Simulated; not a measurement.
# What other settings do to the phonons of (ZnSe)2(BeTe)1 [001] superlattice, started as zinc blende

Wanted: the effect of changed and faulty phonon settings on (ZnSe)2(BeTe)1 [001] superlattice, started as zinc blende.

Program: an electronic-structure code. Level of theory: DFT PBE, scalar-relativistic, plane waves, PAW. Results are calculated unless marked as measured.

The structure was built from a prototype and need not be the compound's stable phase.

## Step 1: Set-up

Symmetry: Imm2, No. 44, orthorhombic system. The conventional cell has a = 4.014 Å, b = 4.037 Å, c = 17.217 Å, α = 90.00°, β = 90.00°, γ = 90.00°. Nearest to Be lie 2 Se at 2.33 Å and 2 Te at 2.45 Å. Nearest to Se lie 4 Zn at 2.48 Å. Nearest to Se lie 2 Be at 2.33 Å and 2 Zn at 2.49 Å. Nearest to Te lie 2 Be at 2.45 Å and 2 Zn at 2.62 Å. Zn has 2 Se at 2.48 Å and 2 Te at 2.62 Å nearest. Nearest to Zn lie 4 Se at 2.48 to 2.49 Å. Farther neighbours and most contacts between anions are not listed.

## Step 2: Zone-centre response

The cell comes from relaxations at this level that are not shown. The zone centre is the only wavevector solved here; it holds the modes that light can see, as far as symmetry allows. No field response is asked.

The input, input.yaml:

```yaml
crystal:
  lattice:
    - [2.8543723049, 2.8543723049, 0.0]
    - [-2.8385553769, 2.8385553769, 0.0]
    - [2.8464638409, 0.007908464, 8.6083080348]
  atoms:
    - { symbol: Be, position: [0.6748361077, 0.3251638923, 0.6503277846] }
    - { symbol: Se, position: [0.4126811844, 0.0873188156, 0.1746376313] }
    - { symbol: Se, position: [0.743750737, 0.756249263, 0.512498526] }
    - { symbol: Te, position: [0.094148181, 0.405851819, 0.811703638] }
    - { symbol: Zn, position: [-0.0037028588, 0.0037028588, 0.0074057176] }
    - { symbol: Zn, position: [0.3282866487, 0.6717133513, 0.3434267026] }
kpoints:
  mp_grid: { grid: [8, 8, 8] }
hamiltonian:
  xc: pbe
scf:
  occupations: { method: fixed }
output:
  eigenvalues: true
phonons:
  method: dfpt
```

Command:

```console
dft run input.yaml --threads 8 --pin off --max-ram 14336MiB --backend cpu --events-out ev --progress --plain --runs-dir out
```

Numbers of over 12 decimals in the logs are rounded to 6 here.

Log:

```text
Warning: crystal.symmetry: narrowed to the stabiliser of the run's FFT grids — unitary ops 4 → 1. A phonons.method: dfpt run fills in the rows of the dynamical matrix that it does not solve by its symmetry operations, which is exact only for operations that map its FFT grids onto themselves: filled in by any other, the frequencies could depend on the order in which like atoms are typed, or, by more than the grids' own error, on where the crystal sits among the grids' points. Excluded: 3 operations. The run can therefore solve more perturbations, solve them on more k-points, or both, and cost more. [rest of the remark cut]
Engine: dft, aarch64-unknown-linux-gnu
Pseudopotentials: kind: paw
Pseudopotential: Be, paw, valence charge 2, recommended cutoff 420 eV (normal), Be.paw
Pseudopotential: Se, paw, valence charge 16, recommended cutoff 420 eV (normal), Se.paw
Pseudopotential: Te, paw, valence charge 16, recommended cutoff 420 eV (normal), Te.paw
Pseudopotential: Zn, paw, valence charge 12, recommended cutoff 420 eV (normal), Zn.paw
Functional definition: PBE
  parameter kappa = 0.804
  parameter beta = 0.066725
  exchange = pbe_x(kappa = kappa, mu = beta*pi^2/3)
  correlation = pbe_c(beta = beta)
Crystal: 6 atoms, lattice volume = 139.494 Å³
Basis set: ecut = 420 eV, 2737 PW (Γ), exchange–correlation on 54×54×128 points (8 copies of the dense FFT grid, shifted against one another)
Bands: 45, of which v1, the nominal top of the filled ones, is band 37 counted from 1 (36 counted from 0)
Symmetry: 4 space group operations
k-points: 260 of 512 (irreducible under 1 space group operation, time reversal used)
Non-local potential: Be, projectors of the file, l = 0: 2, l = 1: 2, l = 2: 1
Non-local potential: Se, projectors of the file, l = 0: 2, l = 1: 2, l = 2: 3, l = 3: 1
Non-local potential: Te, projectors of the file, l = 0: 2, l = 1: 2, l = 2: 2, l = 3: 2
Non-local potential: Zn, projectors of the file, l = 0: 2, l = 1: 2, l = 2: 3, l = 3: 1
PAW form: soft (Blöchl's): semilocal exchange-correlation on the pseudo side does not see the compensation charge
PAW one-centre angular grid: Be, 110 points (default); XC on 64 Gauss nodes
PAW one-centre angular grid: Se, 590 points (default); XC on 64 Gauss nodes
PAW one-centre angular grid: Te, 590 points (default); XC on 64 Gauss nodes
PAW one-centre angular grid: Zn, 590 points (default); XC on 64 Gauss nodes
Initial density: superposition of atomic densities (neutral atoms: chi_scale 0, normalization atom), corrected by the library's trained network
Initial wavefunctions: pseudopotential atomic-orbital guess
Functional: x = pbe(κ = 0.804, μ = 0.219515), c = pbe(β = 0.066725)
SCF iter   1: F=—  HF=-24652.484372 eV  |F-HF|=—  |Δ(HF+E_count)|=         —  Δρ=8.70e-4  dr2=2.63e-3  ethr=1.77e-3  ⟨swp⟩=5.7  Hψ=43380  notcnv=0  defer=1493
preconditioner: auto → Resta (q_TF=auto, 2.455 Å⁻¹)  ε∞=5.0  [insulator: Δε(μ)=1.380 eV  Ē_g=10.415 eV  n_scr=42 (ndim 8)  ℏωp=20.9 eV  f_vac=0.076  ε∞_Penn≈5.0]
SCF iter   2: F=—  HF=-24652.483862 eV  |F-HF|=—  |Δ(HF+E_count)|=   5.10e-4  Δρ=5.28e-4  dr2=1.23e-3  ethr=3.55e-6  ⟨swp⟩=2.6  Hψ=21504  notcnv=0  defer=1560
SCF iter   3: F=—  HF=-24652.483727 eV  |F-HF|=—  |Δ(HF+E_count)|=   1.36e-4  Δρ=2.32e-4  dr2=9.93e-5  ethr=1.66e-6  ⟨swp⟩=2.2  Hψ=17733  notcnv=0  defer=1560
SCF iter   4: F=—  HF=-24652.483727 eV  |F-HF|=—  |Δ(HF+E_count)|=   1.87e-7  Δρ=1.44e-4  dr2=3.10e-5  ethr=1.34e-7  ⟨swp⟩=2.0  Hψ=20662  notcnv=0  defer=1522
SCF iter   5: F=—  HF=-24652.483724 eV  |F-HF|=—  |Δ(HF+E_count)|=   3.10e-6  Δρ=8.69e-5  dr2=1.23e-5  ethr=4.18e-8  ⟨swp⟩=2.0  Hψ=15982  notcnv=0  defer=1129
SCF iter   6: F=—  HF=-24652.483726 eV  |F-HF|=—  |Δ(HF+E_count)|=   1.87e-6  Δρ=3.05e-5  dr2=2.54e-6  ethr=1.66e-8  ⟨swp⟩=2.0  Hψ=17583  notcnv=0  defer=922
SCF iter   7: F=—  HF=-24652.483727 eV  |F-HF|=—  |Δ(HF+E_count)|=   1.55e-6  Δρ=1.10e-5  dr2=2.99e-7  ethr=3.44e-9  ⟨swp⟩=2.0  Hψ=20680  notcnv=0  defer=758
SCF iter   8: F=—  HF=-24652.483728 eV  |F-HF|=—  |Δ(HF+E_count)|=   3.70e-7  Δρ=4.83e-6  dr2=3.32e-8  ethr=4.04e-10  ⟨swp⟩=2.0  Hψ=16605  notcnv=0  defer=758
SCF iter   9: F=—  HF=-24652.483728 eV  |F-HF|=—  |Δ(HF+E_count)|=   3.30e-8  Δρ=3.55e-6  dr2=1.31e-8  ethr=4.48e-11  ⟨swp⟩=2.0  Hψ=16523  notcnv=0  defer=759
SCF iter  10: F=—  HF=-24652.483728 eV  |F-HF|=—  |Δ(HF+E_count)|=  9.31e-10  Δρ=7.14e-7  dr2=1.08e-9  ethr=1.78e-11  ⟨swp⟩=2.0  Hψ=15977  notcnv=0  defer=759
SCF iter  11: F=—  HF=-24652.483728 eV  |F-HF|=—  |Δ(HF+E_count)|=   1.46e-9  Δρ=2.77e-7  dr2=1.57e-10  ethr=1.46e-12  ⟨swp⟩=2.0  Hψ=19362  notcnv=0  defer=759
SCF iter  12: F=-24652.483728 eV  HF=-24652.483728 eV  |F-HF|=2.55e-11  |Δ(HF+E_count)|=  1.24e-10  Δρ=9.98e-8  dr2=1.79e-11  ethr=1.00e-12  ⟨swp⟩=14.2  Hψ=81454  notcnv=0
SCF 1 converged in 12 iterations: F = -24652.483728 eV  dr2 = 1.79e-11
  greatest PAW one-centre occupation: 1.000 electrons in one spin orbital (limit 2), on the Se atom at site 1 (counted from 0), in its partial waves of l = 2
DFPT response loops at Γ: preconditioner auto → Resta (q_TF=auto, 2.455 Å⁻¹)  ε∞=6.6 (no band partly filled); β = 1.00, the filter's whole step (`scf.mixing.beta` (0.50) is not read by the response loops at its default; to damp them type it under 1.00, their step now; it binds the ground state too); Broyden in place of MSR1
SCF converged after 12 iterations
Free energy (F): -24652.483728 eV
Harris-Foulkes:  -24652.483728 eV  (|F-HF|=2.55e-11)
Internal energy: -24652.483728 eV  (E = F + TS)
E sigma→0 (E₀):  -24652.483728 eV
Fermi energy:    6.927437 eV
--- Per-component energies (eV) ---
  E_band       = -1051.170953
  E_kinetic    = 697.914257
  E_local      = -10578.972847  (includes V_loc(G=0)·N_el)
  E_nonlocal   = -268.837300
  E_hartree    = 5130.587935
  E_xc         = -625.435962
  E_vxc        = -423.452451  (∫ρ·V_xc dr)
  E_paw        = -12201.295215  (= ΣΔE_a)
  E_vpaw       = -738.996338  (= ΣTr[D̂ρ^β])
  E_aug_tail   = -0.002106  (compensation charges beyond the density's cutoff)
  E_ewald      = -6806.442490
  E_smearing   = -0.000000  (= −TS)
  E_closure    = -0.000000  (closes the sum)
  Σ components = -24652.483728   (vs F -24652.483728, Δ=0.00e0)
--- Band table (eV; the first three rows and the last of 260) ---
  k-point 0: bands = [... 33 lower, 5.1729, 6.5008, 6.6558, 6.9274, 8.2945, 9.3944, 9.8945, 10.4931, ... 4 higher]
  k-point 1: bands = [... 33 lower, 5.2168, 6.2981, 6.6005, 6.8846, 8.4812, 9.3867, 9.9333, 10.4252, ... 4 higher]
  k-point 2: bands = [... 33 lower, 5.3260, 5.8549, 6.4505, 6.7754, 8.8192, 9.4373, 9.9750, 10.4173, ... 4 higher]
  k-point 259: bands = [... 33 lower, 3.9316, 4.0634, 4.4459, 4.5048, 9.3262, 9.5998, 10.7467, 10.9768, ... 4 higher]
--- Phonons (Γ-DFPT): 18 representative perturbations + reference, on 260 of 512 k-points (Σ response iterations 73) ---
  ASR residual: 1.230e-4 → 0.000e0 eV/Å²; symmetrization residual: 1.591e-6 eV/Å²
  The last average, over the group as it would stand without the narrowing to the FFT grids, took up to 1.346e-5 eV/Å² of the zone centre's force constants
  ASR residual per site (eV/Å²): 1.23e-4 4.61e-5 2.02e-5 1.83e-5 9.28e-6 3.30e-5
  Γ frequencies (cm⁻¹): 0.00 0.00 0.00 62.38 64.09 80.12 91.37 130.64 151.14 179.30 194.88 195.55 196.70 206.21 214.08 337.33 433.53 476.79
  non-analytic LO–TO correction: not included (Born effective charges unavailable; polar crystals: no LO–TO splitting at Γ)
```

It took 15 min on 8 threads of Arm Neoverse N1, shared host; peak memory 5.4 GiB.

Reading the cycles: dr2 is the Hartree energy of the density residual (eV), the measure of convergence; HF is the Harris–Foulkes estimate of the energy, which meets the free energy F at convergence.

This step gave:

```yaml
gap_on_the_k_mesh: 1.367 eV
volume_per_atom: 23.25 Å³
sum_rule_residual_before_enforcement: 1.23e-4 eV/Å²
point_group: mm2
highest_optical_mode_at_the_zone_centre_no_lo_to_term: 476.8 cm⁻¹
lowest_optical_zone_centre_mode: 62.38 cm⁻¹
```

Without the LO-TO term. Patterns of degenerate modes are one choice out of their space. Modes at Γ, with each element's share of the kinetic energy:

```csv
mode,frequency (cm⁻¹),symmetry,Be %,Se %,Te %,Zn %
1,0.0,acoustic,2,37,30,31
2,0.0,acoustic,2,37,30,31
3,0.0,acoustic,2,37,30,31
4,62.4,B1,0,23,26,51
5,64.1,B2,1,36,10,53
6,80.1,B2,3,13,53,31
7,91.4,B1,8,74,2,15
8,130.6,A1,0,20,51,30
9,151.1,A1,1,72,5,22
10,179.3,B1,0,4,41,55
11,194.9,B2,0,53,2,45
12,195.6,B2,0,60,0,40
13,196.7,B1,0,52,1,47
14,206.2,A1,0,48,1,52
15,214.1,A1,0,22,12,66
16,337.3,B1,90,10,0,0
17,433.5,B2,94,1,5,0
18,476.8,A1,96,2,1,0
```

Displacements in mode 4 (62.4 cm⁻¹), the largest set to 1:
```
Be1  0.05 -0.05  0.00
Se2 -0.76  0.76  0.00
Se3 -0.12  0.12  0.00
Te4  0.65 -0.65  0.00
Zn5  0.78 -0.78  0.00
Zn6 -1.00  1.00  0.00
```

Displacements in mode 10 (179.3 cm⁻¹), the largest set to 1:
```
Be1 -0.09  0.09  0.00
Se2  0.18 -0.18  0.00
Se3  0.18 -0.18  0.00
Te4 -0.63  0.63  0.00
Zn5  1.00 -1.00  0.00
Zn6 -0.20  0.20  0.00
```

Before it was imposed, the acoustic sum rule was missed by 1.2e-4 eV/Å². Small misses are needed for a sound result but don't prove that mesh and cutoff are converged. The lowest optical mode is real, 62.4 cm⁻¹.

## Step 3: Test: the unrelaxed cell

The change under test: the unrelaxed cell. Away from rest the second derivatives are not those of a minimum. Against the base run the input also has a 2×2×2 q mesh and a cap on SCF iterations.

The input, input.yaml:

```yaml
crystal:
  lattice:
    - [2.82833, 2.82833, 0.0]
    - [-2.82833, 2.82833, 0.0]
    - [2.82833, 0.0, 8.485]
  atoms:
    - { symbol: Be, position: [0.666667, 0.333333, 0.666667] }
    - { symbol: Se, position: [0.416667, 0.083333, 0.166667] }
    - { symbol: Se, position: [0.75, 0.75, 0.5] }
    - { symbol: Te, position: [0.083333, 0.416667, 0.833333] }
    - { symbol: Zn, position: [0.0, 0.0, 0.0] }
    - { symbol: Zn, position: [0.333333, 0.666667, 0.333333] }
kpoints:
  mp_grid: { grid: [8, 8, 8] }
hamiltonian:
  xc: pbe
scf:
  occupations: { method: fixed }
  max_iter: 50
output:
  eigenvalues: true
phonons:
  method: dfpt
  dielectric: true
  rigid_motions: translations
  qmesh: [2, 2, 2]
  temperatures: { t_max: 1000, t_step: 50 }
  qpath:
    path:
      - [[0.0, 0.0, 0.0], [0.0, 0.0, -0.5], [0.0, -0.47281689, -0.26359156]]
      - [[0.0, -0.52718311, 0.26359156], [0.0, 0.0, 0.0], [-0.52748689, 0.0, -0.26374345]]
      - [[-0.47251311, 0.0, -0.73625655], [0.0, 0.0, -0.5]]
      - [[0.0, 0.0, 0.0], [0.0, -0.5, 0.0], [-0.5, -0.5, -0.25], [-0.5, 0.0, -0.5], [0.0, 0.0, 0.0], [-0.5, -0.5, 0.0], [-0.5, -0.5, -0.25]]
    npoints: 10
```

Log:

```text
Warning: the atoms were moved onto the symmetric positions of the space group found under crystal.symmetry.tolerance 1.0e-5 (fractional; no operation is sought that the atoms, as they stand in a round, miss by more than twice it, and no atom is moved by as much as it), and the run uses the moved positions. Before a round's move an operation carried an atom to 5.66e-6 Å from where it should land, the largest such dist [...]
Warning: phonons: the dynamical matrix that this run interpolates holds no multipole term above the dipole-dipole one, and a site of this crystal is no centre of inversion, so its interpolated transverse optical and acoustic branches and sound speeds can stay off near Gamma, and the density of states and the thermodynamics with them. What a run solves at a wave vector of phonons.qpoints, Gamma apart, where the deck admits one, is free of this, and under fd what a larger phonons.supercell samples
Warning: crystal.symmetry: narrowed to the stabiliser of the run's FFT grids — unitary ops 4 → 1. A phonons.method: dfpt run fills in the rows of the dynamical matrix that it does not solve by its symmetry operations, which is exact only for operations that map its FFT grids onto themselves: filled in by any other, the frequencies could depend on the order in which like atoms are typed, or, by more than the grids' own error, on where the crystal sits among the grids' points. Excluded: 3 operations. The run can therefore solve more perturbations, solve them on more k-points, or both, and cost more. [rest of the remark cut]
[... 11 set-up lines as in the run before ...]
Crystal: 6 atoms, lattice volume = 135.751 Å³
Basis set: ecut = 420 eV, 2625 PW (Γ), exchange–correlation on 54×54×120 points (8 copies of the dense FFT grid, shifted against one another)
Bands: 45, of which v1, the nominal top of the filled ones, is band 37 counted from 1 (36 counted from 0)
[... 1 set-up line as in the run before ...]
k-points: 260 of 512 (irreducible under 1 space group operation, time reversal used)
[... 12 set-up lines as in the run before ...]
SCF iter   1: F=—  HF=-24652.121651 eV  |F-HF|=—  |Δ(HF+E_count)|=         —  Δρ=7.09e-4  dr2=8.63e-4  ethr=1.77e-3  ⟨swp⟩=5.5  Hψ=42686  notcnv=0  defer=1435
preconditioner: auto → Resta (q_TF=auto, 2.466 Å⁻¹)  ε∞=5.0  [insulator: Δε(μ)=1.843 eV  Ē_g=10.565 eV  n_scr=42 (ndim 8)  ℏωp=21.1 eV  f_vac=0.069  ε∞_Penn≈5.0]
SCF iter   2: F=—  HF=-24652.121537 eV  |F-HF|=—  |Δ(HF+E_count)|=   1.15e-4  Δρ=5.77e-4  dr2=1.37e-3  ethr=1.17e-6  ⟨swp⟩=2.9  Hψ=24663  notcnv=0  defer=1560
SCF iter   3: F=—  HF=-24652.121337 eV  |F-HF|=—  |Δ(HF+E_count)|=   2.00e-4  Δρ=2.90e-4  dr2=3.37e-4  ethr=1.17e-6  ⟨swp⟩=2.0  Hψ=13327  notcnv=0  defer=1559
SCF iter   4: F=—  HF=-24652.121325 eV  |F-HF|=—  |Δ(HF+E_count)|=   1.18e-5  Δρ=9.84e-5  dr2=1.28e-5  ethr=4.55e-7  ⟨swp⟩=2.0  Hψ=16909  notcnv=0  defer=1558
SCF iter   5: F=—  HF=-24652.121329 eV  |F-HF|=—  |Δ(HF+E_count)|=   3.61e-6  Δρ=7.27e-5  dr2=7.50e-6  ethr=1.73e-8  ⟨swp⟩=2.0  Hψ=20689  notcnv=0  defer=959
SCF iter   6: F=—  HF=-24652.121330 eV  |F-HF|=—  |Δ(HF+E_count)|=   8.60e-7  Δρ=3.24e-5  dr2=2.10e-6  ethr=1.01e-8  ⟨swp⟩=2.0  Hψ=15959  notcnv=0  defer=837
SCF iter   7: F=—  HF=-24652.121329 eV  |F-HF|=—  |Δ(HF+E_count)|=   7.92e-7  Δρ=1.14e-5  dr2=3.01e-7  ethr=2.84e-9  ⟨swp⟩=2.0  Hψ=20682  notcnv=0  defer=683
SCF iter   8: F=—  HF=-24652.121329 eV  |F-HF|=—  |Δ(HF+E_count)|=   2.53e-7  Δρ=5.31e-6  dr2=5.10e-8  ethr=4.07e-10  ⟨swp⟩=2.0  Hψ=16400  notcnv=0  defer=684
SCF iter   9: F=—  HF=-24652.121329 eV  |F-HF|=—  |Δ(HF+E_count)|=   4.44e-9  Δρ=3.14e-6  dr2=1.78e-8  ethr=6.90e-11  ⟨swp⟩=2.0  Hψ=16063  notcnv=0  defer=684
SCF iter  10: F=—  HF=-24652.121329 eV  |F-HF|=—  |Δ(HF+E_count)|=  9.97e-10  Δρ=7.16e-7  dr2=8.35e-10  ethr=2.40e-11  ⟨swp⟩=2.0  Hψ=18094  notcnv=0  defer=684
SCF iter  11: F=—  HF=-24652.121329 eV  |F-HF|=—  |Δ(HF+E_count)|=  4.26e-10  Δρ=3.23e-7  dr2=1.55e-10  ethr=1.13e-12  ⟨swp⟩=2.0  Hψ=19394  notcnv=0  defer=684
SCF iter  12: F=-24652.121329 eV  HF=-24652.121329 eV  |F-HF|=1.09e-11  |Δ(HF+E_count)|=  2.22e-10  Δρ=8.60e-8  dr2=1.66e-11  ethr=1.00e-12  ⟨swp⟩=14.1  Hψ=81156  notcnv=0
SCF 1 converged in 12 iterations: F = -24652.121329 eV  dr2 = 1.66e-11
[...]
NSCF: frozen V_eff on 3 k-points
DFPT response loops at Γ: preconditioner auto → Resta (q_TF=auto, 2.466 Å⁻¹)  ε∞=5.7 (no band partly filled); β = 1.00, the filter's whole step (`scf.mixing.beta` (0.50) is not read by the response loops at its default; to damp them type it under 1.00, their step now; it binds the ground state too); Broyden in place of MSR1
```

Elapsed: 14 min, on 8 threads; peak memory 6.2 GiB.

The run was cut off at the time limit after its SCF cycle had converged; no result of it is taken.

The program's message: “Warning: the atoms were moved onto the symmetric positions of the space group found under crystal.symmetry.tolerance 1.0e-5 (fractional; no operation is sought that the atoms, as they stand in a round …”

The fault put into the input: phonons at the unrelaxed input cell.

## Step 4: Results

| Quantity | Value |
| --- | --- |
| highest optical mode at the zone centre (no LO-TO term), base | 477 cm⁻¹ |
| lowest optical zone-centre mode, base | 62.4 cm⁻¹ |

What this shows: With the unrelaxed cell the run was stopped at its time limit after 839 s, which says nothing on the setting. Spin-orbit coupling is left out, which can matter for the heavy elements here. The starting cell was built on a prototype and not taken from a measurement, so the phase need not exist. These are harmonic frequencies at zero temperature: anharmonic shifts, linewidths and thermal expansion are left out.

[Logs are printed without paths, hosts, clocks, repeated set-up lines and the standing remarks that a program may print on its own settings, such as how far it seeks lower states.]

[Hosts, paths, dates, database ids (printed as entryN), source tags and the programs' standing remarks are cut or masked in the printed files.]
